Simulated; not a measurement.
# Metal on semiconductor: SiC/WS2/Mg, part 2 of 5

Aim: where the metal's Fermi level sits in the semiconductor's gap in SiC/WS2/Mg, and what the stack passes. The semiconductor is SiC zinc blende(111), undoped, with its far face capped by hydrogen, and the metal is Mg hcp(0001), with WS2 2H layers between them (two layers in the relaxed core). After relaxation the nearest pair at the metal is Mg–S at 2.67 Å, along the normal. The common net has a side of 3.097 Å, which strains the semiconductor by +0.0 %, the layer between by -2.3 % and the metal by -2.9 %, against typed lattice constants near PBE's. The first steps treat the bulk crystals alone.

PBE+D3(BJ) DFT, plane waves, PAW files (the session's first sound run).

So far: Set-up; Layer spacing of the electrode, 6 atoms, electrode SiC zinc blende(111).

**3. Layer spacing of the electrode, 2 atoms, electrode Mg hcp(0001)**

System of this step: Mg. The structure is hexagonal, space group P6_3/mmc (No. 194). Conventional cell: a = 3.097 Å, b = 3.097 Å, c = 5.296 Å, α = 90.00°, β = 90.00°, γ = 120.00°. Mg has 12 Mg at 3.10 to 3.20 Å nearest.

The electrode is held to the junction's net and relaxed along the normal; its spacing is used for the ideal lead layers.

input.yaml

```yaml
crystal:
  lattice:
    - [3.097, 0.0, 0.0]
    - [-1.5485, 2.6820806755, 0.0]
    - [0.0, 0.0, 5.295915047]
  atoms:
    - { symbol: Mg, position: [0.0, 0.0, 0.0] }
    - { symbol: Mg, position: [0.3333333333, 0.6666666667, 0.5] }
kpoints:
  mp_grid: { grid: [12, 12, 6] }
scf:
  occupations: { method: fermi_dirac, width: 0.1 }
  max_iter: 150
hamiltonian:
  xc: pbe
  dispersion: d3bj
relax:
  f_tol: 0.01
  max_steps: 40
  cell: { fix: [a, b, angles] }
```

Started as:

```bash
$ dft run input.yaml --threads 4 --pin off --max-ram 12288MiB --backend cpu --events-out ev --progress --plain --runs-dir out
```

Numbers of over 12 decimals in the logs are rounded to 6 here.

Log:

```text
[...]
Crystal: 2 atoms, lattice volume = 43.990 Å³
Basis set: ecut = 420 eV, 869 PW (Γ), exchange–correlation on 48×48×72 points (8 copies of the dense FFT grid, shifted against one another)
Bands: 14, of which v1, the nominal top of the filled ones, is band 10 counted from 1 (9 counted from 0)
Symmetry: 24 space group operations
[...]
k-points: 76 of 864
[...]
SCF iter   1: F=—  HF=-3848.181001 eV  |F-HF|=—  |Δ(HF+E_count)|=         —  Δρ=7.49e-4  dr2=2.72e-4  ethr=1.77e-3  ⟨swp⟩=5.1  Hψ=5342  notcnv=0
[...]
SCF iter   6: F=-3848.180727 eV  HF=-3848.180727 eV  |F-HF|=2.05e-9  |Δ(HF+E_count)|=   9.71e-8  Δρ=4.10e-6  dr2=7.23e-9  ethr=5.00e-10  ⟨swp⟩=4.0  Hψ=3081  notcnv=0
SCF 1 converged in 6 iterations: F = -3848.180727 eV  dr2 = 7.23e-9
[...]
relax step   1: F+E_penalty+E_count = -3848.18072681 eV  Δ(F+E_penalty+E_count) = +0.000e0 eV  max|allowed force component| = 4.857e-17 eV/Å  Δτ_max = 0.0000 Å  P = -0.284 GPa  Ω = 43.990 Å³  fix = [a, b, alpha, beta, gamma]  reactions: a +1.019, b +1.019 GPa  (6 SCF iters, dr2 threshold 1.00e-7 eV, accepted)
Crystal: 2 atoms, lattice volume = 42.780 Å³
Basis set: ecut = 420 eV, 833 PW (Γ), exchange–correlation on 48×48×72 points (8 copies of the dense FFT grid, shifted against one another)
[...]
SCF iter   4: F=-3848.196692 eV  HF=-3848.196692 eV  |F-HF|=3.16e-10  |Δ(HF+E_count)|=   1.73e-8  Δρ=1.22e-6  dr2=5.68e-10  ethr=1.93e-10  ⟨swp⟩=2.0  Hψ=3359  notcnv=0
SCF 2 converged in 4 iterations: F = -3848.196692 eV  dr2 = 5.68e-10
relax step   2: F+E_penalty+E_count = -3848.19669196 eV  Δ(F+E_penalty+E_count) = -1.597e-2 eV  max|allowed force component| = 6.823e-17 eV/Å  Δτ_max = 0.0000 Å  P = +0.689 GPa  Ω = 42.780 Å³  energy of the carried Pulay correction = +2.677e-5 eV  fix = [a, b, alpha, beta, gamma]  reactions: a +1.570, b +1.570 GPa  (4 SCF iters, dr2 threshold 2.00e-7 eV, accepted)
Crystal: 2 atoms, lattice volume = 42.065 Å³
Basis set: ecut = 420 eV, 809 PW (Γ), exchange–correlation on 48×48×72 points (8 copies of the dense FFT grid, shifted against one another)
[...]
SCF iter   3: F=-3848.197909 eV  HF=-3848.197909 eV  |F-HF|=7.62e-9  |Δ(HF+E_count)|=   8.85e-6  Δρ=5.26e-6  dr2=9.61e-9  ethr=1.00e-9  ⟨swp⟩=3.9  Hψ=4143  notcnv=0
SCF 3 converged in 3 iterations: F = -3848.197909 eV  dr2 = 9.61e-9
relax step   3: F+E_penalty+E_count = -3848.19790937 eV  Δ(F+E_penalty+E_count) = -1.217e-3 eV  max|allowed force component| = 8.095e-17 eV/Å  Δτ_max = 0.0000 Å  P = +1.395 GPa  Ω = 42.065 Å³  energy of the carried Pulay correction = +4.289e-5 eV  fix = [a, b, alpha, beta, gamma]  reactions: a +1.810, b +1.810 GPa  (3 SCF iters, dr2 threshold 2.00e-7 eV, accepted)
[...]
relax step   4: F+E_penalty+E_count = -3848.19832174 eV  Δ(F+E_penalty+E_count) = -4.124e-4 eV  max|allowed force component| = 1.110e-16 eV/Å  Δτ_max = 0.0000 Å  P = +1.142 GPa  Ω = 42.311 Å³  energy of the carried Pulay correction = +3.731e-5 eV  fix = [a, b, alpha, beta, gamma]  reactions: a +1.722, b +1.722 GPa  (3 SCF iters, dr2 threshold 2.00e-7 eV, accepted)
[...]
SCF iter   4: F=-3848.198281 eV  HF=-3848.198281 eV  |F-HF|=3.64e-12  |Δ(HF+E_count)|=  8.19e-12  Δρ=1.93e-7  dr2=3.07e-12  ethr=1.00e-12  ⟨swp⟩=5.0  Hψ=4053  notcnv=0
SCF 5 converged in 4 iterations: F = -3848.198281 eV  dr2 = 3.07e-12
relax step   5: F+E_penalty+E_count = -3848.19828055 eV  Δ(F+E_penalty+E_count) = +4.119e-5 eV  max|allowed force component| = 1.041e-16 eV/Å  Δτ_max = 0.0000 Å  P = +1.142 GPa  Ω = 42.311 Å³  fix = [a, b, alpha, beta, gamma]  reactions: a +1.722, b +1.722 GPa  stress off target by 1.68e-2 GPa on what of the cell is left free  SCF on the basis re-selected at this cell (its energy is not comparable with the rows above)  (4 SCF iters)
[...]
SCF converged after 4 iterations
Free energy (F): -3848.198281 eV
[...]
Internal energy: -3848.172778 eV  (E = F + TS)
E sigma→0 (E₀):  -3848.185529 eV
Entropy (-TS):   -0.025502 eV (-12.751 meV/atom)
Fermi energy:    6.323908 eV
[...]
--- Stress (GPa, compression-positive) ---
        1.722134      -0.000000      -0.000000
       -0.000000       1.722134      -0.000000
       -0.000000      -0.000000      -0.016843
  P = ⅓ Tr σ = 1.1425 GPa (11.425 kbar)
--- Relaxed structure (4 steps of the walk, 4 accepted, 1 SCFs on fresh bases) ---
[...]
cell:  # Å, volume = 42.3113 Å³
    - [3.097000, 0, 0]
    - [-1.548500, 2.682081, 0]
    - [0, 0, 5.093819]
  atoms:
    - { symbol: Mg, position: [9.251858539620032e-18, -5.0885221963063406e-17, 0.0] }
    - { symbol: Mg, position: [0.333333, 0.666667, 0.5] }
```

The job ended after 1.3 s (4 threads of Intel Xeon 6975P-C (Granite Rapids), shared host; peak memory 0.4 GiB).

Relaxation path:

```csv
step,energy less that of the first step (eV),largest force component (eV/Å),pressure (GPa),volume (Å³)
1,0.0000,0.0000,-0.28,43.99
2,-0.0160,0.0000,0.69,42.78
3,-0.0172,0.0000,1.39,42.07
4,-0.0176,0.0000,1.14,42.31
5*,-0.0176,0.0000,1.14,42.31
```

Relaxation steps marked * repeat the geometry before them on a plane-wave basis chosen anew for their cell, so energy and pressure can jump there.

Forces are held to the 24 operations that the run works with; a distortion that breaks them can't arise in this run.

| conventional cell, symmetrised | before | after | change |
| --- | --- | --- | --- |
| a (Å) | 3.097 | 3.097 | -0.0 % |
| b (Å) | 3.097 | 3.097 | -0.0 % |
| c (Å) | 5.296 | 5.094 | -3.8 % |
| volume (Å³/atom) | 22.00 | 21.16 | -3.8 % |

The relaxed structure:

```
Mg
1.0
     3.09700    0.00000    0.00000
    -1.54850    2.68208    0.00000
     0.00000    0.00000    5.09382
Mg
2
Cartesian
  0.0000 0.0000 0.0000
  0.0000 1.7881 2.5469
```

Numbers from this step:

* free energy: -3848.1983 eV
* Fermi energy: 6.324 eV
* pressure: 1.142 GPa

**4. Relaxation**

System of this step: SiC/WS2/Mg. The cell holds 18 atoms: 3 C, 3 Si, 4 S, 2 W, 5 Mg and 1 H. Cell: a = 3.097 Å, b = 3.097 Å, c = 47.422 Å, α = 90.0°, β = 90.0°, γ = 120.0°. Vacuum lies along c.

The bonds at the contact set its dipole, and with it the barrier heights, so the interface is relaxed first in a short slab. The dipole correction removes the field between the unlike outer faces.

input.yaml

```yaml
crystal:
  lattice:
    - [3.097, 0.0, 0.0]
    - [-1.5485, 2.6820806755, 0.0]
    - [0.0, 0.0, 47.4217812189]
  atoms:
    - { symbol: C, position: [0.0, 0.0, 0.1686988509] }
    - { symbol: Si, position: [0.33333333, 0.66666667, 0.1820306317] }
    - { symbol: C, position: [0.33333333, 0.66666667, 0.2220259741] }
    - { symbol: Si, position: [0.66666667, 0.33333333, 0.2353577548] }
    - { symbol: C, position: [0.66666667, 0.33333333, 0.2753530972] }
    - { symbol: Si, position: [0.0, 0.0, 0.288684878] }
    - { symbol: S, position: [0.0, 0.0, 0.3498382114] }
    - { symbol: W, position: [0.66666667, 0.33333333, 0.3829453609] }
    - { symbol: S, position: [0.0, 0.0, 0.4160525104] }
    - { symbol: S, position: [0.66666667, 0.33333333, 0.4805798209] }
    - { symbol: W, position: [0.0, 0.0, 0.5136869704] }
    - { symbol: S, position: [0.66666667, 0.33333333, 0.5467941199] }
    - { symbol: Mg, position: [0.66666667, 0.33333333, 0.6079474533] }
    - { symbol: Mg, position: [0.33333333, 0.66666667, 0.6637858773] }
    - { symbol: Mg, position: [0.66666667, 0.33333333, 0.7196243012] }
    - { symbol: Mg, position: [0.33333333, 0.66666667, 0.7754627251] }
    - { symbol: Mg, position: [0.66666667, 0.33333333, 0.8313011491] }
    - { symbol: H, position: [0.0, 0.0, 0.1455027589] }
kpoints:
  mp_grid: { grid: [8, 8, 1] }
scf:
  occupations: { method: fermi_dirac, width: 0.1 }
  max_iter: 150
hamiltonian:
  xc: pbe
  dispersion: d3bj
efield:
  axis: 3
  dipole_correction: true
relax:
  f_tol: 0.04
  max_steps: 60
output:
  forces: true
```

Log:

```text
[...]
Crystal: 18 atoms, lattice volume = 393.904 Å³
Basis set: ecut = 420 eV, 7659 PW (Γ), exchange–correlation on 48×48×640 points (8 copies of the dense FFT grid, shifted against one another)
Bands: 82, of which v1, the nominal top of the filled ones, is band 64 counted from 1 (63 counted from 0)
Symmetry: 6 space group operations
[...]
k-points: 10 of 64 (time reversal used)
[...]
SCF iter   1: F=—  HF=-36682.899805 eV  |F-HF|=—  |Δ(HF+E_count)|=         —  Δρ=5.90e-3  dr2=7.58e0  ethr=1.77e-3  p=-0.103 e·Å  D=-4.75e-2 V/Å  ΔV_dip=2.25 eV  dr2_dipole=4.04e0  V_vac-E_F(+/−)=3.94/1.69 eV  ⟨swp⟩=10.6  Hψ=4377  notcnv=0  defer=1
efield: sawtooth ramp at fractional position 0.9384 (placed from the atoms, in the widest stretch of the axis that holds none; the zero of the levels goes with the place), width 0.1000; the density the first Hamiltonian is built on has a dipole p = -0.103 e·Å; the dipole correction subtracts the counter field D = -4.75e-2 V/Å, which shifts the + side's vacuum level by +2.25 eV against the − side's; the planar-averaged density in the ramp window peaks in size at 1.9e-4 e/Å³
[...]
SCF iter   2: F=—  HF=-36682.731900 eV  |F-HF|=—  |Δ(HF+E_count)|=   1.68e-1  Δρ=4.92e-3  dr2=6.07e-1  ethr=1.77e-3  p=-0.011 e·Å  D=-5.04e-3 V/Å  ΔV_dip=0.24 eV  dr2_dipole=2.80e-2  V_vac-E_F(+/−)=3.85/3.61 eV  ⟨swp⟩=3.1  Hψ=1223  notcnv=0  defer=23
[...]
SCF iter   9: F=-36682.640768 eV  HF=-36682.640787 eV  |F-HF|=1.90e-5  |Δ(HF+E_count)|=   2.22e-6  Δρ=2.79e-5  dr2=2.14e-5  ethr=3.15e-8  p=-0.047 e·Å  D=-2.16e-2 V/Å  ΔV_dip=1.03 eV  dr2_dipole=6.41e-7  V_vac-E_F(+/−)=3.83/2.81 eV  ⟨swp⟩=3.8  Hψ=2987  notcnv=0
WARN: efield: at this solve's end the planar-averaged density reaches 9.71e-5 e/Å³ inside the ramp window [0.9173, 0.0595] (bound 1e-5 e/Å³); the window's nearer edge stands 4.08 Å from this solve's nearest atom along the axis. Its work functions, free energy, forces, stress, dipole, levels and responses can be off, and this figure does not tell by how much. A short vacuum, a low `basis.ecutwfc` or `basis.ecutrho_ratio` and negative occupations (`scf.occupations.method`) can put density there. See the manual's quickstart, § The vacuum guard
SCF 1 converged in 9 iterations: F = -36682.640768 eV  dr2 = 2.14e-5
[...]
relax step   1: F+E_penalty+E_count = -36682.64076766 eV  Δ(F+E_penalty+E_count) = +0.000e0 eV  max|allowed force component| = 1.020e0 eV/Å  Δτ_max = 0.0000 Å  (9 SCF iters, dr2 threshold 4.00e-5 eV, accepted)
[...]
SCF iter   1: F=—  HF=-36683.010649 eV  |F-HF|=—  |Δ(HF+E_count)|=         —  Δρ=1.30e-2  dr2=4.55e0  ethr=3.10e-3  p=-0.047 e·Å  D=-2.16e-2 V/Å  ΔV_dip=1.03 eV  dr2_dipole=4.05e0  V_vac-E_F(+/−)=3.73/2.71 eV  ⟨swp⟩=5.7  Hψ=2494  notcnv=0  defer=7
efield: sawtooth ramp at fractional position 0.9384 (handed on by an earlier solve), width 0.1000; the density the first Hamiltonian is built on has a dipole p = -0.047 e·Å; the dipole correction subtracts the counter field D = -2.16e-2 V/Å, which shifts the + side's vacuum level by +1.03 eV against the − side's; the planar-averaged density in the ramp window peaks in size at 5.5e-5 e/Å³
[...]
SCF iter   2: F=—  HF=-36682.997384 eV  |F-HF|=—  |Δ(HF+E_count)|=   1.33e-2  Δρ=7.04e-3  dr2=8.15e-1  ethr=3.10e-3  p=-0.130 e·Å  D=-5.96e-2 V/Å  ΔV_dip=2.83 eV  dr2_dipole=1.37e-2  V_vac-E_F(+/−)=3.77/0.94 eV  ⟨swp⟩=3.2  Hψ=1455  notcnv=0  defer=17
[...]
SCF iter   9: F=-36682.840615 eV  HF=-36682.840620 eV  |F-HF|=4.89e-6  |Δ(HF+E_count)|=   3.14e-6  Δρ=2.21e-5  dr2=6.87e-6  ethr=5.12e-8  p=-0.066 e·Å  D=-3.04e-2 V/Å  ΔV_dip=1.44 eV  dr2_dipole=9.20e-7  V_vac-E_F(+/−)=3.84/2.39 eV  ⟨swp⟩=4.7  Hψ=2307  notcnv=0
[...]
SCF 2 converged in 9 iterations: F = -36682.840615 eV  dr2 = 6.87e-6
[...]
relax step   2: F+E_penalty+E_count = -36682.84061499 eV  Δ(F+E_penalty+E_count) = -1.998e-1 eV  max|allowed force component| = 5.064e-1 eV/Å  Δτ_max = 0.1902 Å  (9 SCF iters, dr2 threshold 6.50e-5 eV, accepted)
[...]
SCF iter   9: F=-36682.952742 eV  HF=-36682.952743 eV  |F-HF|=5.44e-8  |Δ(HF+E_count)|=   5.56e-7  Δρ=9.60e-6  dr2=7.03e-7  ethr=1.26e-8  p=-0.080 e·Å  D=-3.69e-2 V/Å  ΔV_dip=1.75 eV  dr2_dipole=3.13e-9  V_vac-E_F(+/−)=3.84/2.09 eV  ⟨swp⟩=4.3  Hψ=2270  notcnv=0
[...]
SCF 3 converged in 9 iterations: F = -36682.952742 eV  dr2 = 7.03e-7
relax step   3: F+E_penalty+E_count = -36682.95274250 eV  Δ(F+E_penalty+E_count) = -1.121e-1 eV  max|allowed force component| = 3.442e-1 eV/Å  Δτ_max = 0.1963 Å  (9 SCF iters, dr2 threshold 1.60e-5 eV, accepted)
[...]
relax step   4: F+E_penalty+E_count = -36682.82769218 eV  Δ(F+E_penalty+E_count) = +1.251e-1 eV  max|allowed force component| = 2.028e0 eV/Å  Δτ_max = 0.1936 Å  (11 SCF iters, dr2 threshold 2.92e-5 eV, rejected (line search))
[...]
relax step   5: F+E_penalty+E_count = -36682.97964690 eV  Δ(F+E_penalty+E_count) = -2.690e-2 eV  max|allowed force component| = 1.318e-1 eV/Å  Δτ_max = 0.0940 Å  (11 SCF iters, accepted)
[...]
relax step   6: F+E_penalty+E_count = -36682.99850188 eV  Δ(F+E_penalty+E_count) = -1.885e-2 eV  max|allowed force component| = 4.738e-2 eV/Å  Δτ_max = 0.0975 Å  (8 SCF iters, dr2 threshold 2.54e-6 eV, accepted)
[...]
relax step   7: F+E_penalty+E_count = -36683.01146656 eV  Δ(F+E_penalty+E_count) = -1.296e-2 eV  max|allowed force component| = 1.177e-1 eV/Å  Δτ_max = 0.1454 Å  (10 SCF iters, accepted)
[...]
relax step   8: F+E_penalty+E_count = -36683.01451363 eV  Δ(F+E_penalty+E_count) = -3.047e-3 eV  max|allowed force component| = 5.617e-2 eV/Å  Δτ_max = 0.1122 Å  (7 SCF iters, dr2 threshold 1.79e-6 eV, accepted)
SCF iter   1: F=—  HF=-36683.014905 eV  |F-HF|=—  |Δ(HF+E_count)|=         —  Δρ=4.57e-4  dr2=1.62e-3  ethr=4.64e-6  p=-0.084 e·Å  D=-3.84e-2 V/Å  ΔV_dip=1.82 eV  dr2_dipole=3.06e-4  V_vac-E_F(+/−)=3.83/2.01 eV  ⟨swp⟩=3.0  Hψ=1581  notcnv=0  defer=18
[...]
SCF iter   7: F=-36683.014739 eV  HF=-36683.014739 eV  |F-HF|=1.89e-8  |Δ(HF+E_count)|=   1.01e-8  Δρ=1.46e-6  dr2=3.25e-8  ethr=7.87e-11  p=-0.084 e·Å  D=-3.84e-2 V/Å  ΔV_dip=1.82 eV  dr2_dipole=2.67e-10  V_vac-E_F(+/−)=3.83/2.01 eV  ⟨swp⟩=5.0  Hψ=2640  notcnv=0
[...]
SCF 9 converged in 7 iterations: F = -36683.014739 eV  dr2 = 3.25e-8
relax step   9: F+E_penalty+E_count = -36683.01473939 eV  Δ(F+E_penalty+E_count) = -2.258e-4 eV  max|allowed force component| = 2.857e-2 eV/Å  Δτ_max = 0.0090 Å  (7 SCF iters, accepted)
SCF converged after 7 iterations
Free energy (F): -36683.014739 eV
[...]
Internal energy: -36682.863580 eV  (E = F + TS)
E sigma→0 (E₀):  -36682.939160 eV
Entropy (-TS):   -0.151159 eV (-8.398 meV/atom)
Fermi energy:    6.149924 eV
Dipole field:    D = -0.038376 V/Å  (p = -0.083539 e·Å, saw-weighted, corrected)
Work function:   Φ+ = 3.8340 eV   Φ− = 2.0145 eV
Levels:          The Fermi level and band energies are counted from a zero that moves with the ramp; work functions are not
Vacuum region:   at the solve's end the planar-averaged density reaches 2.01e-5 e/Å³ inside the ramp window [0.9173, 0.0595] (bound 1e-5 e/Å³)
[...]
--- Forces (eV/Å), atoms counted from 1 ---
  atom   1  C      0.00000000     0.00000000     0.00078187
  atom   2  Si     0.00000000    -0.00000000    -0.00282647
  atom   3  C     -0.00000000     0.00000000     0.00131525
  atom   4  Si     0.00000000    -0.00000000    -0.00536253
  atom   5  C     -0.00000000     0.00000000     0.01107156
  atom   6  Si     0.00000000    -0.00000000    -0.00810144
  atom   7  S     -0.00000000     0.00000000     0.01989186
  atom   8  W     -0.00000000     0.00000000     0.00479698
  atom   9  S      0.00000000     0.00000000    -0.02857270
  atom  10  S      0.00000000    -0.00000000     0.00286641
  atom  11  W      0.00000000     0.00000000     0.00427886
  atom  12  S      0.00000000    -0.00000000    -0.00586003
  atom  13  Mg    -0.00000000     0.00000000     0.01058742
  atom  14  Mg     0.00000000    -0.00000000    -0.01000487
  atom  15  Mg    -0.00000000     0.00000000     0.00296649
  atom  16  Mg     0.00000000    -0.00000000     0.00046867
  atom  17  Mg    -0.00000000     0.00000000     0.00011385
  atom  18  H      0.00000000    -0.00000000     0.00155792
  max |Σ_I F_I| component: 3.09e-5 eV/Å
--- Relaxed structure (9 steps of the walk, 8 accepted, 0 SCFs on fresh bases) ---
  F+E_penalty+E_count = -36683.01473939 eV   max|allowed force component| = 2.857e-2 eV/Å
  atoms:
    - { symbol: C, position: [-1.3706456886066066e-17, -1.6447748532112975e-17, 0.180778] }
    - { symbol: Si, position: [0.333333, 0.666667, 0.193223] }
    - { symbol: C, position: [0.333333, 0.666667, 0.233083] }
    - { symbol: Si, position: [0.666667, 0.333333, 0.245788] }
    - { symbol: C, position: [0.666667, 0.333333, 0.286146] }
    - { symbol: Si, position: [-1.3706456886066062e-17, -1.6447748532112975e-17, 0.297982] }
    - { symbol: S, position: [-1.3706456886066069e-17, -1.6447748532113025e-17, 0.345546] }
    - { symbol: W, position: [0.666667, 0.333333, 0.380509] }
[...]
- { symbol: S, position: [0.666667, 0.333333, 0.475936] }
    - { symbol: W, position: [-1.3706456886066069e-17, -1.6447748532112966e-17, 0.509699] }
    - { symbol: S, position: [0.666667, 0.333333, 0.543687] }
    - { symbol: Mg, position: [0.666667, 0.333333, 0.599895] }
    - { symbol: Mg, position: [0.333333, 0.666667, 0.654362] }
    - { symbol: Mg, position: [0.666667, 0.333333, 0.708159] }
    - { symbol: Mg, position: [0.333333, 0.666667, 0.761880] }
    - { symbol: Mg, position: [0.666667, 0.333333, 0.817025] }
    - { symbol: H, position: [-1.3706456886066066e-17, -1.6447748532112975e-17, 0.157467] }
```

The job ended after 34 s (4 threads; peak memory 1.2 GiB; 2.1 min of CPU time).

This run has no spin polarisation although its electron count is odd.

The steps of the relaxation:

| step | energy less that of the first step (eV) | largest force component (eV/Å) |
| --- | --- | --- |
| 1 | 0.0000 | 1.0201 |
| 2 | -0.1998 | 0.5064 |
| 3 | -0.3120 | 0.3442 |
| 4 | -0.1869 | 2.0284 |
| 5 | -0.3389 | 0.1318 |
| 6 | -0.3577 | 0.0474 |
| 7 | -0.3707 | 0.1177 |
| 8 | -0.3737 | 0.0562 |
| 9 | -0.3740 | 0.0286 |

Relaxation step 4 was tried and not accepted.

Forces are held to the 6 operations that the run works with; a distortion that breaks them can't arise in this run.

The atoms that moved most (Å):

| atom | dx | dy | dz | length |
| --- | --- | --- | --- | --- |
| Mg17 | 0.000 | 0.000 | -0.677 | 0.677 |
| Mg16 | 0.000 | 0.000 | -0.644 | 0.644 |
| C1 | 0.000 | 0.000 | 0.573 | 0.573 |
| H18 | 0.000 | 0.000 | 0.567 | 0.567 |
| Mg15 | 0.000 | 0.000 | -0.544 | 0.544 |
| Si2 | 0.000 | 0.000 | 0.531 | 0.531 |
| C3 | 0.000 | 0.000 | 0.524 | 0.524 |
| C5 | 0.000 | 0.000 | 0.512 | 0.512 |

Final coordinates:

```cif
data_structure
_symmetry_space_group_name_H-M 'P 1'
_symmetry_Int_Tables_number 1
_cell_length_a 3.0970
_cell_length_b 3.0970
_cell_length_c 47.4218
_cell_angle_alpha 90.000
_cell_angle_beta 90.000
_cell_angle_gamma 120.000
_cell_volume 393.90
loop_
_atom_site_label
_atom_site_type_symbol
_atom_site_fract_x
_atom_site_fract_y
_atom_site_fract_z
_atom_site_occupancy
C1 C 0.00000 0.00000 0.18078 1
Si2 Si 0.33333 0.66667 0.19322 1
C3 C 0.33333 0.66667 0.23308 1
Si4 Si 0.66667 0.33333 0.24579 1
C5 C 0.66667 0.33333 0.28615 1
Si6 Si 0.00000 0.00000 0.29798 1
S7 S 0.00000 0.00000 0.34555 1
W8 W 0.66667 0.33333 0.38051 1
S9 S 0.00000 0.00000 0.41451 1
S10 S 0.66667 0.33333 0.47594 1
W11 W 0.00000 0.00000 0.50970 1
S12 S 0.66667 0.33333 0.54369 1
Mg13 Mg 0.66667 0.33333 0.59990 1
Mg14 Mg 0.33333 0.66667 0.65436 1
Mg15 Mg 0.66667 0.33333 0.70816 1
Mg16 Mg 0.33333 0.66667 0.76188 1
Mg17 Mg 0.66667 0.33333 0.81702 1
H18 H 0.00000 0.00000 0.15747 1
```

This step gave:

```
free energy  : -36683.0147 eV
Fermi energy : 6.150 eV
```

The largest force component on a free atom ends at 0.029 eV/Å. At one or more of this run's solves the program warned of density in the dipole ramp over its bound, where dipole, forces and levels can be off.

(Continued in part 3 of 5.)

[Logs are printed without paths, hosts, clocks, repeated set-up lines and the standing remarks that a program may print on its own settings, such as how far it seeks lower states.]

[Hosts, paths, dates, database ids (printed as entryN), source tags and the programs' standing remarks are cut or masked in the printed files.]
